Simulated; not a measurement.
# F-terminated Sn(111) slab, 1 bilayer: phonons and vibrational spectra, part 2 of 3

Task: relax F-terminated Sn(111) slab, 1 bilayer, then find its harmonic phonons.

DFT PBE, scalar-relativistic, plane waves, PAW; PAW set soft_1.

So far. Step 2 (Relaxation, k-mesh 9×9×1, smearing width 0.01 eV): The program solves this slab on a cell height of its own, 33.5 Å, in place of the one typed. Step 3 (Bringing the structure to rest, k-mesh 12×12×1 …): Little changed from the start: no atom moved by 0.005 Å and no cell edge by 0.1 %.

## (4) Relaxing to small forces for the phonons

Phonons need a cell at rest on their own settings, so the relaxation is repeated with tight tolerances on forces and stress, using the mesh and the filling of the phonon run that follows.

Input file input.yaml:

```yaml
crystal:
  lattice:
    - [5.020008699, 0.0, 0.0]
    - [-2.5100043495, 4.3474550606, 0.0]
    - [0.0, 0.0, 33.473511648]
  atoms:
    - { symbol: F, position: [0.0, 0.0, 0.1998687115] }
    - { symbol: F, position: [0.3333333333, 0.6666666667, 0.3329929192] }
    - { symbol: Sn, position: [0.0, 0.0, 0.2585099519] }
    - { symbol: Sn, position: [0.3333333333, 0.6666666667, 0.2743516787] }
  periodic: [true, true, false]
kpoints:
  mp_grid: { grid: [12, 12, 1] }
hamiltonian:
  xc: pbe
  pseudopotentials: { kind: paw, paw: { folder: soft_1 } }
scf:
  occupations: { method: methfessel_paxton, width: 0.2 }
output:
  forces: true
  stress: true
  eigenvalues: true
  write_density: true
  write_potential: true
  elf: true
  volumetric_format: npy
relax:
  adjacent_minimum: "off"
  f_tol: 0.001
  max_steps: 60
  cell: { stress_2d_tol: 0.002 }
```

Started as:

```sh
$ dft run input.yaml --threads 4 --pin off --max-ram 16384MiB --backend cpu --events-out ev --progress --plain --runs-dir out
```

Numbers of over 12 decimals in the logs are rounded to 6 here.

Log:

```text
[...]
Crystal: 4 atoms, lattice volume = 730.535 Å³
Basis set: ecut = 420 eV, 14361 PW (Γ), exchange–correlation on 72×72×450 points (8 copies of the dense FFT grid, shifted against one another)
Bands: 26, of which v1, the nominal top of the filled ones, is band 21 counted from 1 (20 counted from 0)
Symmetry: 12 space group operations
[...]
k-points: 19 of 144
[...]
cell:  # Å, volume = 730.8481 Å³
    - [5.021085, 0.0, 0]
    - [-2.510543, 4.348388, 0]
    - [0, 0, 33.473511648]
  atoms:
    - { symbol: F, position: [9.24931382395011e-18, -5.08852219630634e-17, 0.199864] }
    - { symbol: F, position: [0.333333, 0.666667, 0.332998] }
    - { symbol: Sn, position: [9.24952433407351e-18, -5.08852219630634e-17, 0.258505] }
    - { symbol: Sn, position: [0.333333, 0.666667, 0.274356] }
[key lines of the parts left out:]
SCF converged after 8 iterations
Free energy (F): -13665.156073 eV
Fermi energy:    -6.875769 eV
P = ½ c Tr σ = 0.0009 N/m
```

Run time: 47 s. Hardware: 4 threads of Arm Neoverse V1, shared host; peak memory 1.2 GiB.

Little changed from the start: no atom moved by 0.005 Å and no cell edge by 0.1 %.

Numbers from this step:

```yaml
area_per_atom: 5.458 Å²
```

Valence density in the ac plane at fractional y = 0.667, with atoms of F and Sn within 0.2 Å of it. It is the smooth field of the valence electrons, not physical close to the nuclei.

Values in units of 1e0 e/Å³, 24 rows by 14 columns, each cell a mean:
```
0.0 0.0 0.0 0.0 0.0 0.0 0.0 0.0 0.0 0.0 0.0 0.0 0.0 0.0
0.0 0.0 0.0 0.0 0.0 0.0 0.0 0.0 0.0 0.0 0.0 0.0 0.0 0.0
0.0 0.0 0.0 0.0 0.0 0.0 0.0 0.0 0.0 0.0 0.0 0.0 0.0 0.0
0.0 0.0 0.0 0.0 0.0 0.0 0.0 0.0 0.0 0.0 0.0 0.0 0.0 0.0
0.0 0.0 0.0 0.0 0.0 0.0 0.0 0.0 0.0 0.0 0.0 0.0 0.0 0.0
0.0 0.0 0.0 0.0 0.0 0.0 0.0 0.0 0.0 0.0 0.0 0.0 0.0 0.0
0.0 0.0 0.0 0.0 0.0 0.0 0.0 0.0 0.0 0.0 0.0 0.0 0.0 0.0
0.0 0.0 0.0 0.0 0.0 0.0 0.0 0.0 0.0 0.0 0.0 0.0 0.0 0.0
0.0 0.0 0.0 0.0 0.0 0.0 0.0 0.0 0.0 0.0 0.0 0.0 0.0 0.0
0.0 0.0 0.0 0.0 0.0 0.0 0.0 0.0 0.0 0.0 0.0 0.0 0.0 0.0
0.0 0.0 0.0 0.0 0.0 0.0 0.0 0.0 0.0 0.0 0.0 0.0 0.0 0.0
0.0 0.0 0.0 0.0 0.0 0.0 0.0 0.0 0.0 0.0 0.0 0.0 0.0 0.0
0.0 0.0 0.0 0.0 0.0 0.0 0.0 0.0 0.0 0.0 0.0 0.0 0.0 0.0
0.0 0.0 0.0 0.0 0.0 0.0 0.0 0.0 0.0 0.0 0.0 0.0 0.0 0.0
0.0 0.0 0.0 0.0 0.0 0.0 0.0 0.0 0.0 0.0 0.0 0.0 0.0 0.0
0.0 0.0 0.2 1.4 3.8 3.7 1.1 0.2 0.0 0.0 0.0 0.0 0.0 0.0
0.0 0.1 0.3 1.3 3.1 3.0 1.0 0.2 0.1 0.0 0.0 0.0 0.0 0.0
0.1 0.2 0.7 3.2 6.7 6.5 2.8 0.5 0.2 0.1 0.1 0.1 0.1 0.1
0.0 0.0 0.1 0.1 0.1 0.1 0.1 0.1 0.0 0.0 0.0 0.0 0.0 0.0
0.0 0.0 0.0 0.0 0.0 0.0 0.0 0.0 0.0 0.0 0.0 0.0 0.0 0.0
0.0 0.0 0.0 0.0 0.0 0.0 0.0 0.0 0.0 0.0 0.0 0.0 0.0 0.0
0.0 0.0 0.0 0.0 0.0 0.0 0.0 0.0 0.0 0.0 0.0 0.0 0.0 0.0
0.0 0.0 0.0 0.0 0.0 0.0 0.0 0.0 0.0 0.0 0.0 0.0 0.0 0.0
0.0 0.0 0.0 0.0 0.0 0.0 0.0 0.0 0.0 0.0 0.0 0.0 0.0 0.0
```
Columns run along a (5.0 Å), rows up along c (33.5 Å). Atoms in or near the plane, at fractional coordinates: F at (0.33, 0.33), Sn at (0.33, 0.27).

Electrostatic potential energy in the ac plane at fractional y = 0.667, with atoms of F and Sn within 0.2 Å of it. With pseudopotentials it is smooth inside the atoms' cores, unlike the true potential.

Values in eV, 24 rows by 14 columns, each cell a mean:
```
  0   0   0   0   0   0   0   0   0   0   0   0   0   0
  0   0   0   0   0   0   0   0   0   0   0   0   0   0
  0   0   0   0   0   0   0   0   0   0   0   0   0   0
  0   0   0   0   0   0   0   0   0   0   0   0   0   0
  0   0   0   0   0   0   0   0   0   0   0   0   0   0
  0   0   0   0   0   0   0   0   0   0   0   0   0   0
  0   0   0   0   0   0   0   0   0   0   0   0   0   0
  0   0   0   0   0   0   0   0   0   0   0   0   0   0
  0   0   0   0   0   0   0   0   0   0   0   0   0   0
  0   0   0   0   0   0   0   0   0   0   0   0   0   0
  0   0   0   0   0   0   0   0   0   0   0   0   0   0
  0   0   0   0   0   0   0   0   0   0   0   0   0   0
  0   0   0   0   0   0   0   0   0   0   0   0   0   0
  0   0   0   0   0   0   0   0   0   0   0   0   0   0
  0   0   0   0   0   0   0   0   0   0   0   0   0   0
  0   0  -1  -6  -8  -8  -6  -1   0   0  -1  -1  -1  -1
 -3  -4  -7 -12 -14 -14 -12  -7  -4  -3  -3  -3  -3  -3
 -6 -10 -13 -13  -8  -8 -14 -13  -9  -6  -6  -6  -6  -6
 -3  -4  -4  -6  -7  -7  -6  -4  -3  -3  -3  -4  -4  -3
 -1  -1  -1  -1  -1  -1  -1  -1  -1   0   0   0   0   0
  0   0   0   0   0   0   0   0   0   0   0   0   0   0
  0   0   0   0   0   0   0   0   0   0   0   0   0   0
  0   0   0   0   0   0   0   0   0   0   0   0   0   0
  0   0   0   0   0   0   0   0   0   0   0   0   0   0
```
Columns run along a (5.0 Å; values clipped at the 3rd and 97th percentile), rows up along c (33.5 Å). Atoms in or near the plane, at fractional coordinates: F at (0.33, 0.33), Sn at (0.33, 0.27).

ELF in the ac plane at fractional y = 0.667, with atoms of F and Sn within 0.2 Å of it. It is the smooth field of the valence electrons, not physical close to the nuclei.

Ten even steps from '0' (0.00) to '9' (0.63), each cell a mean:
```
00000000000000
00000000000000
00000000000000
00000000000000
00000000000000
00000000000000
00000000000000
00000000000000
00000000000000
00000000000000
00000000000000
00000000000000
00000000000000
00000000000000
00000000000000
13799996300000
12576774211111
87521125787667
22344443221111
00000000001221
00000000000000
00000000000000
00000000000000
00000000000000
```
Columns run along a (5.0 Å), rows up along c (33.5 Å). Atoms in or near the plane, at fractional coordinates: F at (0.33, 0.33), Sn at (0.33, 0.27).

The largest force component left is 0.25 meV/Å, within the tolerances set.

## (5) Modes at Γ

The zone centre comes first: it holds the modes that light can see, as far as symmetry allows. No field response is asked, since the mesh shows no gap.

input.yaml, the sections that differ from step 4:

```yaml
crystal:
  lattice:
    - [5.021085434, 0.0, 0.0]
    - [-2.510542717, 4.3483875404, 0.0]
    - [0.0, 0.0, 33.473511648]
  atoms:
    - { symbol: F, position: [0.0, 0.0, 0.1998635553] }
    - { symbol: F, position: [0.3333333333, 0.6666666667, 0.3329980753] }
    - { symbol: Sn, position: [0.0, 0.0, 0.2585052223] }
    - { symbol: Sn, position: [0.3333333333, 0.6666666667, 0.2743564083] }
  periodic: [true, true, false]
output:
  eigenvalues: true
phonons:
  method: dfpt
# kpoints, hamiltonian, scf: as in step 4
# relax: removed
```

Log:

```text
Warning: crystal.symmetry: narrowed to the stabiliser of the run's FFT grids — unitary ops 12 → 6. A phonons.method: dfpt run fills in the rows of the dynamical matrix that it does not solve by its symmetry operations, which is exact only for operations that map its FFT grids onto themselves: filled in by any other, the frequencies could depend on the order in which like atoms are typed, or, by more than the grids' own error, on where the crystal sits among the grids' points. Excluded: 6 operations. The run can therefore solve more perturbations, solve them on more k-points, or both, and cost more. [rest of the remark cut]
[...]
Crystal: 4 atoms, lattice volume = 730.848 Å³
Basis set: ecut = 420 eV, 14397 PW (Γ), exchange–correlation on 72×72×450 points (8 copies of the dense FFT grid, shifted against one another)
Bands: 26, of which v1, the nominal top of the filled ones, is band 21 counted from 1 (20 counted from 0)
Symmetry: 12 space group operations
k-points: 43 of 144 (irreducible under 2 space group operations, time reversal used)
[...]
SCF iter   1: F=—  HF=-13667.567693 eV  |F-HF|=—  |Δ(HF+E_count)|=         —  Δρ=3.12e-2  dr2=8.01e0  ethr=3.10e-3  ⟨swp⟩=9.6  Hψ=6501  notcnv=0
[...]
SCF iter  12: F=-13665.156073 eV  HF=-13665.156073 eV  |F-HF|=6.73e-11  |Δ(HF+E_count)|=   1.66e-9  S|Δr|=    0.00e0  Δρ=3.41e-8  dr2=4.93e-12  ethr=1.00e-12  ⟨swp⟩=26.9  Hψ=10947  notcnv=0
SCF 1 converged in 12 iterations: F = -13665.156073 eV  dr2 = 4.93e-12
[...]
DFPT response loops at Γ: preconditioner auto → none (partly filled bands, converged f_vac=0.832); β = 0.50; Broyden in place of MSR1
SCF converged after 12 iterations
[...]
Free energy (F): -13665.156073 eV
[...]
Internal energy: -13665.156834 eV  (E = F + TS)
E sigma→0 (E₀):  -13665.156264 eV
Entropy (-TS):   0.000761 eV (0.190 meV/atom)
Fermi energy:    -6.875768 eV
[...]
--- Band table (eV; the first three rows and the last of 43) ---
  k-point 0: bands = [... 17 lower, -10.1943, -10.1943, -7.7529, -6.9063, -6.9063, -5.0200, -3.5531, -3.5531, ... 1 higher]
  k-point 1: bands = [... 17 lower, -10.1933, -10.1852, -8.2015, -6.9881, -6.4522, -4.9596, -3.5714, -3.3657, ... 1 higher]
  k-point 2: bands = [... 17 lower, -10.1914, -10.1621, -8.8062, -7.1810, -5.8965, -4.7975, -3.4412, -2.8605, ... 1 higher]
  k-point 42: bands = [... 17 lower, -10.2070, -10.0237, -9.7608, -8.2224, -4.0913, -3.6933, -2.8331, -2.3280, ... 1 higher]
--- Phonons (Γ-DFPT): 8 representative perturbations + reference, on 43 of 144 k-points (Σ response iterations 37) ---
  ASR residual: 1.535e-4 → 0.000e0 eV/Å²; symmetrization residual: 5.115e-6 eV/Å²
  The last average, over the group as it would stand without the narrowing to the FFT grids, took up to 1.088e-5 eV/Å² of the zone centre's force constants
  ASR residual per site (eV/Å²): 9.99e-5 1.53e-4 3.24e-5 6.71e-5
  Γ frequencies (cm⁻¹): 0.00 0.00 0.00 53.23 53.23 83.63 83.63 94.16 169.83 169.83 565.65 578.86
  non-analytic LO–TO correction: not included (Born effective charges unavailable; polar crystals: no LO–TO splitting at Γ)
```

It took 3.6 min on 4 threads; peak memory 3 GiB.

Reading the cycles: dr2 is the Hartree energy of the density residual (eV), the measure of convergence; HF is the Harris–Foulkes estimate of the energy, which meets the free energy F at convergence.

This step gave:

```yaml
sum_rule_residual_before_enforcement: 1.53e-4 eV/Å²
point_group: -3m
highest_optical_mode_at_the_zone_centre_no_lo_to_term: 578.9 cm⁻¹
lowest_optical_zone_centre_mode: 53.23 cm⁻¹
```

Patterns of degenerate modes are one choice out of their space. The modes at Γ (shares of kinetic energy by element, %):

```
mode  frequency (cm⁻¹)  symmetry  F %  Sn %
   1               0.0  acoustic   14    86
   2               0.0  acoustic   14    86
   3               0.0  acoustic   14    86
   4              53.2        Eu   86    14
   5              53.2        Eu   86    14
   6              83.6        Eg   93     7
   7              83.6        Eg   93     7
   8              94.2       A1g   13    87
   9             169.8        Eg    7    93
  10             169.8        Eg    7    93
  11             565.6       A1g   87    13
  12             578.9       A2u   86    14
```

Displacements in mode 5 (53.2 cm⁻¹), the largest set to 1:
```
F1  -0.07  1.00  0.00
F2  -0.07  1.00  0.00
Sn3  0.01 -0.16  0.00
Sn4  0.01 -0.16  0.00
```

Displacements in mode 6 (83.6 cm⁻¹), the largest set to 1:
```
F1  -0.01 -1.00  0.00
F2   0.01  1.00  0.00
Sn3  0.00 -0.11  0.00
Sn4  0.00  0.11  0.00
```

Before it was imposed, the acoustic sum rule was missed by 1.5e-4 eV/Å². Small misses are needed for a sound result but don't prove that mesh and cutoff are converged. The lowest optical mode is real, 53.2 cm⁻¹.

(Part 2 of 3 ends here.)

[Logs are printed without paths, hosts, clocks, repeated set-up lines and the standing remarks that a program may print on its own settings, such as how far it seeks lower states.]

[Hosts, paths, dates, database ids (printed as entryN), source tags and the programs' standing remarks are cut or masked in the printed files.]
